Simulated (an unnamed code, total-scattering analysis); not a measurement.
# Total scattering from aqueous ZnCl2 at 330 K

The model: ab initio molecular dynamics with the unnamed code (PBE, plane waves, PAW default files, Langevin thermostat, no spin, fixed volume, H with the mass of D). The average runs over 0.61 ps of 96 atoms, so shells between rare elements are rough. Mean temperature 334 K, largest m.s.d. 0.89 Å², energy drift +1 meV an atom (last third less first, no steady trend), Langevin friction 10 ps⁻¹; the first quarter of the run is discarded. Start: last frame of a classical run of this cell at the same density and temperature. So short a stretch relaxes bonds and nearest shells but still remembers its start. The density is set to 1.330 g/cm³. Composition: 30 H2O, 2 Zn2+ and 4 Cl-; O 31.2, H 62.5, Zn 2.1, Cl 4.2 atom %. Production: 122 frames 0.005 ps apart at 330 K, fixed volume (mean pressure 0.6 GPa).

S(Q) is the Faber–Ziman total, Σ ci cj fi fj (Sij − 1)/⟨f⟩² + 1. Below 4 Å⁻¹ the partials are summed on the cell's own reciprocal vectors (from 0.62 Å⁻¹) and folded with a Gaussian of σ = 0.14 Å⁻¹; above it they are transforms of g(r) out to 6.8 Å, tapered over the last 40 %. The fold lowers sharp peaks, and with so few vectors their positions are good to about 0.1 Å⁻¹. X-rays take neutral-atom form factors, neutrons coherent lengths (O 5.8037, H 6.6681, Zn 5.68, Cl 9.5792 fm). Hydrogen is taken as deuterium. G(r) = 4πrρ₀[g(r) − 1] carries the resolution of a Lorch-windowed transform up to 20 Å⁻¹. The patterns are simulated, not measured. The cell is small: beyond half the box only the part of each shell inside it is counted, and low-Q values rest on few vectors.

Q: What peaks of S(Q) and neighbour shells come out?

Density 1.330 g/cm³, ρ₀ = 0.0946 Å⁻³. Mean square displacements over the run: O 0.69, H 0.89, Zn 0.32, Cl 0.37 Å² (damped by the Langevin friction of 10 ps⁻¹); the sample is a liquid as far as so short a run tells.

Maxima of S(Q), Q in Å⁻¹ (height): X-ray: 2.93 (1.73), 4.32 (1.04), 6.27 (1.34), 8.57 (1.10); neutron: 1.86 (1.72), 3.50 (0.89), 8.35 (1.17), 13.86 (1.07), 20.88 (1.05).

X-ray, Q (Å⁻¹) and value: 0.80 -0.02, 1.00 0.01, 1.20 -0.03, 1.40 0.24, 1.60 0.28, 1.80 0.46, 2.00 0.42, 2.20 0.80, 2.40 1.00, 2.60 1.08, 2.80 1.49, 3.00 1.65, 3.20 1.29, 3.40 1.27, 3.60 1.11, 3.80 0.91, 4.00 0.92, 4.20 1.02, 4.40 1.03, 4.60 0.93, 4.80 0.78, 5.00 0.67, 5.20 0.66, 5.40 0.74, 5.60 0.88, 5.80 1.06, 6.00 1.23, 6.20 1.33, 6.40 1.31, 6.60 1.19, 6.80 1.03, 7.00 0.90, 7.20 0.85, 7.40 0.85, 7.60 0.87, 7.80 0.90, 8.00 0.95, 8.20 1.02, 8.40 1.08, 8.60 1.10, 8.80 1.07, 9.00 1.03, 9.20 1.00, 9.40 1.00, 9.60 1.01, 9.80 1.01, 10.00 1.01

neutron, Q (Å⁻¹) and value: 0.80 0.22, 1.00 0.21, 1.20 0.29, 1.40 0.49, 1.60 0.95, 1.80 1.69, 2.00 1.65, 2.20 1.57, 2.40 1.50, 2.60 1.17, 2.80 0.99, 3.00 0.87, 3.20 0.81, 3.40 0.87, 3.60 0.88, 3.80 0.86, 4.00 0.88, 4.20 0.88, 4.40 0.86, 4.60 0.82, 4.80 0.79, 5.00 0.77, 5.20 0.79, 5.40 0.83, 5.60 0.89, 5.80 0.93, 6.00 0.97, 6.20 0.98, 6.40 0.99, 6.60 1.01, 6.80 1.03, 7.00 1.05, 7.20 1.06, 7.40 1.07, 7.60 1.08, 7.80 1.11, 8.00 1.14, 8.20 1.16, 8.40 1.17, 8.60 1.15, 8.80 1.13, 9.00 1.10, 9.20 1.08, 9.40 1.05, 9.60 1.02, 9.80 0.98, 10.00 0.95

Maxima of G(r), r in Å (Å⁻²): X-ray: 2.28 (1.79), 3.20 (1.38), 4.45 (0.74), 5.26 (0.21); neutron: 0.98 (3.06), 1.57 (-0.16), 3.34 (0.82).

```
 pair  first peak (Å)  g there  first minimum (Å)  g there                    neighbours               kind  X-ray weight (f = Z)  neutron weight
  O–H            0.98     29.6               1.26     0.00      2.0 H per O, 1.0 O per H   within molecules                  0.16            0.36
  H–H            1.56      3.5               1.84     0.11                           1.0   within molecules                  0.02            0.41
 O–Zn            2.13     10.8               2.82     0.07    0.3 Zn per O, 4.3 O per Zn  between molecules                  0.16            0.01
 H–Cl            2.20      2.0               2.74     0.41    0.2 Cl per H, 3.7 H per Cl  between molecules                  0.04            0.08
Zn–Cl            2.42     20.5               3.08     0.00  1.5 Cl per Zn, 0.8 Zn per Cl  between molecules                  0.04            0.00
  O–O            2.81      2.5               3.74     0.85                           5.9  between molecules                  0.31            0.08
 O–Cl            3.15      3.6               3.76     0.70    0.9 Cl per O, 6.9 O per Cl  between molecules                  0.18            0.03
```

Distances within molecules give the sharpest pair functions, and with hydrogen they rule the neutron S(Q) at high Q: O–H 0.98 Å and H–H 1.56 Å (first peaks only). Between molecules or ions, shells with a clear end include O–Zn at 2.13 Å (0.3 Zn per O, 4.3 O per Zn) and Zn–Cl at 2.42 Å (1.5 Cl per Zn, 0.8 Zn per Cl). Zn holds 4.3 O and 1.5 Cl in its first shell, 5.8 in all; contact pairs exchange slowly and may come from the start. On the last frame 93 % of the H on O, N or F point at an acceptor of another molecule or at an anion within hydrogen-bond range (2.35 Å to O, N, F; 2.85 Å to Cl, Br, I).

The run (unnamed code, dynamics of 810 steps, PBE, ZnH30Cl2O15, 96 atoms, k-mesh 1×1×1, cutoff 420 eV) took 47 min on 4 threads of Arm Neoverse V2, shared host.

[Logs are printed without paths, hosts, clocks, repeated set-up lines and the standing remarks that a program may print on its own settings, such as how far it seeks lower states.]
